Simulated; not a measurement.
# Au (Fm-3m): electron–phonon coupling and resistivity, part 2 of 3

The plan: relax Au (Fm-3m), check its phonons, and, if the lattice is stable, compute its Eliashberg function and ρ(T).

DFT PBE, scalar-relativistic, plane waves, PAW; PAW set soft_1.

So far. Step 2 (Rough relaxation): The largest force is now zero by symmetry and the largest stress component 0.093 GPa. Step 3 (Relaxing cell and atoms): The largest force is now zero by symmetry and the largest stress component 0.012 GPa, small enough for phonons. The relaxed cell has a = 4.159 Å (conventional setting).

### 4. Electron–phonon run: q 3×3×3, k 9×9×9, scattering 16×16×16

Phonons, couplings and the Boltzmann equation in one run.

The input, input.yaml:

```yaml
crystal:
  lattice:
    - [0.0, 2.079711394, 2.079711394]
    - [2.079711394, 0.0, 2.079711394]
    - [2.079711394, 2.079711394, 0.0]
  atoms:
    - { symbol: Au, position: [0.0, 0.0, 0.0] }
kpoints:
  mp_grid: { grid: [9, 9, 9] }
hamiltonian:
  xc: pbe
  pseudopotentials: { kind: paw, paw: { folder: soft_1 } }
scf:
  occupations: { method: methfessel_paxton, width: 0.2 }
output:
  eigenvalues: true
phonons:
  method: dfpt
  qmesh: [3, 3, 3]
  temperatures: { t_max: 1000, t_step: 50 }
  qpath:
    path:
      - [[0.0, 0.0, 0.0], [0.5, 0.0, 0.5], [0.625, 0.25, 0.625]]
      - [[0.375, 0.375, 0.75], [0.0, 0.0, 0.0], [0.5, 0.5, 0.5], [0.5, 0.25, 0.75], [0.5, 0.0, 0.5]]
    npoints: 6
  electrical_resistivity:
    mesh: [16, 16, 16]
    temperatures: [20.0, 50.0, 80.0, 100.0, 150.0, 200.0, 273.0, 300.0, 400.0, 500.0, 600.0, 800.0]
  superconductivity: { mesh: [16, 16, 16] }
```

Run with:

```bash
$ dft run input.yaml --threads 16 --pin off --max-ram 92160MiB --backend cuda --events-out ev --progress --plain --runs-dir out --max-vram 78GiB
```

Numbers of over 12 decimals in the logs are rounded to 6 here.

The log of the run:

```text
[...]
Crystal: 1 atoms, lattice volume = 17.990 Å³
Basis set: ecut = 420 eV, 339 PW (Γ), exchange–correlation on 40×40×40 points (8 copies of the dense FFT grid, shifted against one another)
Bands: 14, of which v1, the nominal top of the filled ones, is band 10 counted from 1 (9 counted from 0)
Symmetry: 48 space group operations
k-points: 35 of 729
[...]
SCF iter   1: F=—  HF=-13151.479534 eV  |F-HF|=—  |Δ(HF+E_count)|=         —  Δρ=6.44e-2  dr2=8.51e-1  ethr=3.10e-3  ⟨swp⟩=3.6  Hψ=2284  notcnv=0
[...]
SCF iter   2: F=—  HF=-13151.255482 eV  |F-HF|=—  |Δ(HF+E_count)|=   2.24e-1  S|Δr|=    0.00e0  Δρ=2.25e-2  dr2=4.94e-2  ethr=3.10e-3  ⟨swp⟩=2.4  Hψ=1116  notcnv=0
[...]
SCF iter   7: F=-13151.235202 eV  HF=-13151.235202 eV  |F-HF|=3.64e-12  |Δ(HF+E_count)|=   4.20e-9  S|Δr|=    0.00e0  Δρ=2.74e-7  dr2=3.71e-12  ethr=1.00e-12  ⟨swp⟩=5.0  Hψ=2744  notcnv=0
SCF 1 converged in 7 iterations: F = -13151.235202 eV  dr2 = 3.71e-12
[...]
NSCF: frozen V_eff on 35 k-points, pencils in batches of 32, up to order 56
[...]
NSCF: frozen V_eff on 35 k-points
[...]
DFPT response loops at q = (0, 0, 0) (fractional): preconditioner auto → Kerker (q_TF=auto, 2.753 Å⁻¹) (partly filled bands, converged f_vac=0.000); β = 1.00, the filter's whole step (`scf.mixing.beta` (0.50) is not read by the response loops under this deck's `scf.mixing.preconditioner`; to damp them name `kerker` or `kerker_dos`, under which they read `scf.mixing.beta`, and type it under 1.00, their step now; both keys bind the ground state too); Anderson in place of MSR1; while a model of the screening serves, it and β = 1 on shorter waves in the place of filter and β
[...]
SCF iter   1: F=—  HF=-13151.479534 eV  |F-HF|=—  |Δ(HF+E_count)|=         —  Δρ=6.44e-2  dr2=8.51e-1  ethr=3.10e-3  ⟨swp⟩=3.6  Hψ=2284  notcnv=0
[...]
SCF iter   6: F=—  HF=-13151.235202 eV  |F-HF|=—  |Δ(HF+E_count)|=   6.19e-5  S|Δr|=    0.00e0  Δρ=1.27e-5  dr2=2.08e-8  ethr=9.96e-9  ⟨swp⟩=2.1  Hψ=660  notcnv=0
[...]
SCF 2 converged in 7 iterations: F = -13151.235202 eV  dr2 = 3.66e-12
[...]
SCF converged after 7 iterations
[...]
mean free path at 50 K (of a tensor a third of its trace): 283 nm by what each carries, 260 by the Fermi surface alone
  Hall coefficient in a weak field at 50 K (a third of the trace): -8.727e-11 m³/C (as a tensor it moves by 0.5 % between the two finest meshes); by each state's relaxation time: -8.342e-11 m³/C; by a constant relaxation time: -8.662e-11 m³/C
[...]
the resistivity times a path that all electrons share, by the Fermi surface of the deck's mesh alone (a third of the trace): 8.689e-16 Ω·m²
  not converged in the mesh (λ; λ_tr; the resistivity at 20 K by 8.29 %; the resistivity at 50 K by 3.55 %; the resistivity at 80 K by 2.66 %; the resistivity at 100 K by 2.46 %; the resistivity at 150 K by 2.25 %; the resistivity at 200 K by 2.16 %; the resistivity at 273 K by 2.06 %; the resistivity at 300 K by 2.02 %): between neighbouring meshes, the two finest first, λ moves by 4.14 % and 13.62 %, λ_tr by 7.24 % and 19.78 % and the resistivity by up to 8.29 % and 4.53 %; an estimate, no bound, puts it up to 4.9e-7 % above the Boltzmann equation's exact value after up to 5 iterations (at most 30 are made, fewer where the estimate is under 1.0e-6 % of each spin channel's own resistivity)
  vibrations of 27 cells: unjudged by the run; compare a larger repeat
  the changes of the potential over all sites missed a rigid shift's by 0.00 % (the site terms' by 0.01 %)
  at the force constants' own smearing the fine mesh and the k-points of their solves give squared frequencies that differ by 4.3 % of the larger at the most, at (0, 0.3333, -0.3333)
--- Superconductivity: potentials and phonons of a 3×3×3 supercell ---
           mesh         λ    ħω_log (meV)  μ* declared at (meV)
       16×16×16    0.1998           8.138                9.660
          8×8×8    0.2081           8.114                9.543
          4×4×4    0.2364           7.984                9.380
  λ by the species' shares of the modes' patterns: Au 0.1998
  with the Fermi level up to 16.9 meV (the hardest mode) off, states and modes as they are: density of states 0.1468 to 0.1469 /eV of one spin and cell, λ 0.1989 to 0.2008
  transition temperature on the deck's mesh (K), isotropic and anisotropic, restricted to the Fermi surface (FSR) and over the full bandwidth (FBW), and the last with the density of states resolved in a narrower window:
        μ*   McMillan   Allen–Dynes      iso. FSR      iso. FBW    aniso. FSR    aniso. FBW  narrow window
      0.08      0.001         0.001    none_found    none_found    none_found    none_found     none_found
      0.10      0.000         0.000    none_found    none_found    none_found    none_found     none_found
      0.12      0.000         0.000    none_found    none_found    none_found    none_found     none_found
      0.13      0.000         0.000    none_found    none_found    none_found    none_found     none_found
      0.14      0.000         0.000    none_found    none_found    none_found    none_found     none_found
      0.16      0.000         0.000    none_found    none_found    none_found    none_found     none_found
      0.20          -             -    none_found    none_found    none_found    none_found     none_found
  none_found: no transition down to 0.1 K
  isotope coefficients −∂ln Tc/∂ln M under μ* = 0.13, the force constants as they are, of the isotropic transitions restricted to the Fermi surface and over the full bandwidth: Au - and -
  not converged in the mesh (λ): between neighbouring meshes, the two finest first, λ moves by 4.14 % and 13.62 % and the anisotropic transition temperature over the full bandwidth at μ* = 0.13 by nothing (neither mesh has one) and nothing (neither mesh has one); converged means that the two finest part by at most 2.00 % and 5.00 %
  vibrations of 27 cells: unjudged by the run; compare a larger repeat
[...]
```

Elapsed: 8.5 s, on 1 × NVIDIA GB200 with 16 threads of Arm Neoverse V2, shared host; peak memory 2.5 GiB.

Numbers from this step:

| Quantity | Value |
| --- | --- |
| zero-point energy | 0.01510 eV/cell |
| share of imaginary modes in the plain interpolation between solved wavevectors | 0 |
| highest frequency, solved or plainly interpolated | 135 cm⁻¹ |
| Debye temperature (second moment) | 160 K |
| resistivity at 300 K | 2.991 μΩ cm |
| coupling constant λ | 0.1998 |
| density of states at the Fermi level | 0.1469 states/eV a spin and cell |
| log mean phonon energy ħω_log | 8.138 meV |
| transport coupling constant λ_tr | 0.1993, 0.1993, 0.1993 (xx, yy, zz) |
| Drude plasma energy | 8.707, 8.707, 8.707 eV (xx, yy, zz) |
| resistivity times mean free path | 8.689, 8.689, 8.689 × 10⁻¹⁶ Ω m² (xx, yy, zz) |
| second-moment phonon energy ħω₂ | 9.66 meV |
| coupling λ by branch | 0.0745, 0.0838, 0.0415 (branches by rank of frequency) |

Some points of the scattering mesh along the symmetry lines, up to three branches each (those of largest λ), at most 39 rows; the frequencies are those of the scattering step, which can differ from the solved and plainly interpolated ones; single rows converge slowly. Mode couplings:

```
    q1      q2      q3  branch  ħω (meV)     λ_q  half width (meV)
0.0625       0  0.0625       1      1.44   0.265           2.53e-4
0.0625       0  0.0625       2      1.44   0.265           2.53e-4
0.0625       0  0.0625       3      3.48   0.183           0.00102
0.1875       0  0.1875       1      4.57  0.0662           6.38e-4
0.1875       0  0.1875       2      4.57  0.0662           6.38e-4
0.1875       0  0.1875       3      9.63  0.0636           0.00272
  0.25       0    0.25       1      6.13  0.0564           9.77e-4
  0.25       0    0.25       2      6.13  0.0564           9.77e-4
  0.25       0    0.25       3     12.11  0.0406           0.00274
 0.375       0   0.375       1      8.58  0.0506           0.00172
 0.375       0   0.375       2      8.58  0.0506           0.00172
 0.375       0   0.375       3     15.48  0.0308            0.0034
   0.5       0     0.5       1      9.49   0.052           0.00216
   0.5       0     0.5       2      9.49   0.052           0.00216
   0.5       0     0.5       3     16.47  0.0373           0.00467
0.5625   0.125  0.5625       1      9.22  0.0552           0.00217
0.5625   0.125  0.5625       2      9.95   0.125           0.00569
0.5625   0.125  0.5625       3     15.96  0.0435           0.00511
 0.375   0.375    0.75       1      8.43  0.0637           0.00208
 0.375   0.375    0.75       2     11.89   0.133           0.00865
 0.375   0.375    0.75       3     14.44  0.0533           0.00513
0.3125  0.3125   0.625       1      7.32  0.0616           0.00152
0.3125  0.3125   0.625       2     12.24  0.0645           0.00446
0.3125  0.3125   0.625       3      13.8  0.0805           0.00707
0.1875  0.1875   0.375       1      4.32  0.0609           5.25e-4
0.1875  0.1875   0.375       2       6.9  0.0593            0.0013
0.1875  0.1875   0.375       3      12.8  0.0429           0.00324
0.0625  0.0625   0.125       1       1.2    0.35           2.32e-4
0.0625  0.0625   0.125       2      2.09   0.159           3.19e-4
0.0625  0.0625   0.125       3      5.13   0.103           0.00125
0.0625  0.0625  0.0625       1      0.92   0.425           1.68e-4
0.0625  0.0625  0.0625       2      0.92   0.425           1.68e-4
0.0625  0.0625  0.0625       3      3.24    0.22           0.00107
0.1875  0.1875  0.1875       1      2.97   0.105           4.27e-4
0.1875  0.1875  0.1875       2      2.97   0.105           4.27e-4
0.1875  0.1875  0.1875       3      9.18   0.088           0.00342
0.3125  0.3125  0.3125       1      5.04  0.0628           7.36e-4
0.3125  0.3125  0.3125       2      5.04  0.0628           7.36e-4
0.3125  0.3125  0.3125       3     13.84  0.0492           0.00435
```

By its own test the run is not converged in the mesh. λ = 0.200 and 2.99 μΩ cm at 300 K.

### 5. Electron–phonon run: q 4×4×4, k 12×12×12, scattering 16×16×16

The next rung changes the q mesh, which sets the reach of the force constants and couplings; the k mesh of the density and its response.

input.yaml, as its differences from that of step 4:

```diff
@@ -8,3 +8,3 @@
 kpoints:
-  mp_grid: { grid: [9, 9, 9] }
+  mp_grid: { grid: [12, 12, 12] }
 hamiltonian:
@@ -18,3 +18,3 @@
   method: dfpt
-  qmesh: [3, 3, 3]
+  qmesh: [4, 4, 4]
   temperatures: { t_max: 1000, t_step: 50 }
```

The log of the run:

```text
[...]
Crystal: 1 atoms, lattice volume = 17.990 Å³
Basis set: ecut = 420 eV, 339 PW (Γ), exchange–correlation on 40×40×40 points (8 copies of the dense FFT grid, shifted against one another)
Bands: 14, of which v1, the nominal top of the filled ones, is band 10 counted from 1 (9 counted from 0)
Symmetry: 48 space group operations
k-points: 72 of 1728
[...]
0.13      0.000         0.000    none_found    none_found    none_found    none_found     none_found
      0.14      0.000         0.000    none_found    none_found    none_found    none_found     none_found
      0.16      0.000         0.000    none_found    none_found    none_found    none_found     none_found
      0.20          -             -    none_found    none_found    none_found    none_found     none_found
  none_found: no transition down to 0.1 K
[...]
vibrations of 64 cells: unjudged by the run; compare a larger repeat
[...]
[key lines of the parts left out:]
SCF converged after 8 iterations
```

The job ended after 12 s (1 × NVIDIA GB200 with 16 threads; peak memory 2.7 GiB).

Numbers from this step:

```yaml
zero_point_energy: 0.01460 eV/cell
highest_frequency_solved_or_plainly_interpolated: 138.3 cm⁻¹
debye_temperature_second_moment: 156 K
resistivity_at_300_k: 2.954 μΩ cm
coupling_constant_lambda: 0.1944
log_mean_phonon_energy_omega_log: 8.299 meV
transport_coupling_constant_lambda_tr: 0.1969, 0.1969, 0.1969 (xx, yy, zz)
second_moment_phonon_energy_omega: 9.712 meV
coupling_lambda_by_branch: 0.0719, 0.0841, 0.0383 (branches by rank of frequency)
```

By its own test the run is not converged in the mesh. λ = 0.194 and 2.95 μΩ cm at 300 K, against 0.200 and 2.99 in the run with q 3×3×3, k 9×9×9, scattering 16×16×16 (-2.7 % and -1.2 %).

### 6. Electron–phonon run: q 4×4×4, k 16×16×16, scattering 24×24×24

The next rung changes the k mesh of the density and its response; the scattering mesh, which samples the Fermi surface.

input.yaml, as its differences from that of step 5:

```diff
@@ -8,3 +8,3 @@
 kpoints:
-  mp_grid: { grid: [12, 12, 12] }
+  mp_grid: { grid: [16, 16, 16] }
 hamiltonian:
@@ -26,4 +26,4 @@
   electrical_resistivity:
-    mesh: [16, 16, 16]
+    mesh: [24, 24, 24]
     temperatures: [20.0, 50.0, 80.0, 100.0, 150.0, 200.0, 273.0, 300.0, 400.0, 500.0, 600.0, 800.0]
-  superconductivity: { mesh: [16, 16, 16] }
+  superconductivity: { mesh: [24, 24, 24] }
```

The log of the run:

```text
[...]
Crystal: 1 atoms, lattice volume = 17.990 Å³
Basis set: ecut = 420 eV, 339 PW (Γ), exchange–correlation on 40×40×40 points (8 copies of the dense FFT grid, shifted against one another)
Bands: 14, of which v1, the nominal top of the filled ones, is band 10 counted from 1 (9 counted from 0)
Symmetry: 48 space group operations
k-points: 145 of 4096
[...]
0.20          -             -    none_found    none_found    none_found    none_found     none_found
  none_found: no transition down to 0.1 K
[...]
converged in the mesh: between neighbouring meshes, the two finest first, λ moves by 0.03 % and 1.53 % and the anisotropic transition temperature over the full bandwidth at μ* = 0.13 by nothing (neither mesh has one) and nothing (neither mesh has one); converged means that the two finest part by at most 2.00 % and 5.00 %
  vibrations of 64 cells: unjudged by the run; compare a larger repeat
[...]
[key lines of the parts left out:]
SCF converged after 8 iterations
```

Elapsed: 19 s, on 1 × NVIDIA GB200 with 16 threads; peak memory 2.8 GiB; 2.7 min of CPU time.

Numbers from this step:

| Property | Result |
| --- | --- |
| zero-point energy | 0.01475 eV/cell |
| highest frequency, solved or plainly interpolated | 137.3 cm⁻¹ |
| Debye temperature (second moment) | 158 K |
| resistivity at 300 K | 3.009 μΩ cm |
| coupling constant λ | 0.1996 |
| density of states at the Fermi level | 0.1463 states/eV a spin and cell |
| log mean phonon energy ħω_log | 8.284 meV |
| transport coupling constant λ_tr | 0.1995, 0.1995, 0.1995 (xx, yy, zz) |
| Drude plasma energy | 8.717, 8.717, 8.717 eV (xx, yy, zz) |
| resistivity times mean free path | 8.683, 8.683, 8.683 × 10⁻¹⁶ Ω m² (xx, yy, zz) |
| second-moment phonon energy ħω₂ | 9.708 meV |
| coupling λ by branch | 0.074, 0.0857, 0.0398 (branches by rank of frequency) |

Phonon-limited, linearised Boltzmann equation on a 24x24x24 mesh. The resistivity, along x by temperature:

```
temperature (K)  resistivity, along x (μΩ cm)
             20                        0.0282
             50                         0.337
             80                         0.691
            100                         0.917
            150                          1.46
            200                          1.98
            273                          2.73
            300                          3.01
            400                          4.03
            500                          5.04
            600                          6.06
            800                          8.09
```

By its own test the run is not converged in the mesh. λ = 0.200 and 3.01 μΩ cm at 300 K, against 0.194 and 2.95 in the run with q 4×4×4, k 12×12×12, scattering 16×16×16 (+2.7 % and +1.9 %).

### 7. Coupling and resistivity: q 4×4×4, k 20×20×20, scattering 32×32×32

The next rung changes the k mesh of the density and its response; the scattering mesh, which samples the Fermi surface.

input.yaml, as its differences from that of step 6:

```diff
@@ -8,3 +8,3 @@
 kpoints:
-  mp_grid: { grid: [16, 16, 16] }
+  mp_grid: { grid: [20, 20, 20] }
 hamiltonian:
@@ -26,4 +26,4 @@
   electrical_resistivity:
-    mesh: [24, 24, 24]
+    mesh: [32, 32, 32]
     temperatures: [20.0, 50.0, 80.0, 100.0, 150.0, 200.0, 273.0, 300.0, 400.0, 500.0, 600.0, 800.0]
-  superconductivity: { mesh: [24, 24, 24] }
+  superconductivity: { mesh: [32, 32, 32] }
```

The log of the run:

```text
[...]
Crystal: 1 atoms, lattice volume = 17.990 Å³
Basis set: ecut = 420 eV, 339 PW (Γ), exchange–correlation on 40×40×40 points (8 copies of the dense FFT grid, shifted against one another)
Bands: 14, of which v1, the nominal top of the filled ones, is band 10 counted from 1 (9 counted from 0)
Symmetry: 48 space group operations
k-points: 256 of 8000
[...]
0.13      0.000         0.000    none_found    none_found    none_found    none_found     none_found
      0.14      0.000         0.000    none_found    none_found    none_found    none_found     none_found
      0.16      0.000         0.000    none_found    none_found    none_found    none_found     none_found
      0.20          -             -    none_found    none_found    none_found    none_found     none_found
  none_found: no transition down to 0.1 K
[...]
vibrations of 64 cells: unjudged by the run; compare a larger repeat
[...]
[key lines of the parts left out:]
SCF converged after 8 iterations
```

Elapsed: 33 s, on 1 × NVIDIA GB200 with 16 threads; peak memory 2.9 GiB.

This step gave:

```yaml
zero_point_energy: 0.01474 eV/cell
highest_frequency_solved_or_plainly_interpolated: 136.6 cm⁻¹
resistivity_at_300_k: 2.997 μΩ cm
coupling_constant_lambda: 0.198
density_of_states_at_the_fermi_level: 0.1459 states/eV a spin and cell
log_mean_phonon_energy_omega_log: 8.352 meV
transport_coupling_constant_lambda_tr: 0.1975, 0.1975, 0.1975 (xx, yy, zz)
drude_plasma_energy: 8.722, 8.722, 8.722 eV (xx, yy, zz)
resistivity_times_mean_free_path: 8.684, 8.684, 8.684 × 10⁻¹⁶ Ω m² (xx, yy, zz)
second_moment_phonon_energy_omega: 9.752 meV
coupling_lambda_by_branch: 0.073, 0.0847, 0.0404 (branches by rank of frequency)
```

λ = 0.198 and 3.00 μΩ cm at 300 K, against 0.200 and 3.01 in the run with q 4×4×4, k 16×16×16, scattering 24×24×24 (-0.8 % and -0.4 %).

(Part 2 of 3 ends here.)

[Logs are printed without paths, hosts, clocks, repeated set-up lines and the standing remarks that a program may print on its own settings, such as how far it seeks lower states.]

[Hosts, paths, dates, database ids (printed as entryN), source tags and the programs' standing remarks are cut or masked in the printed files.]
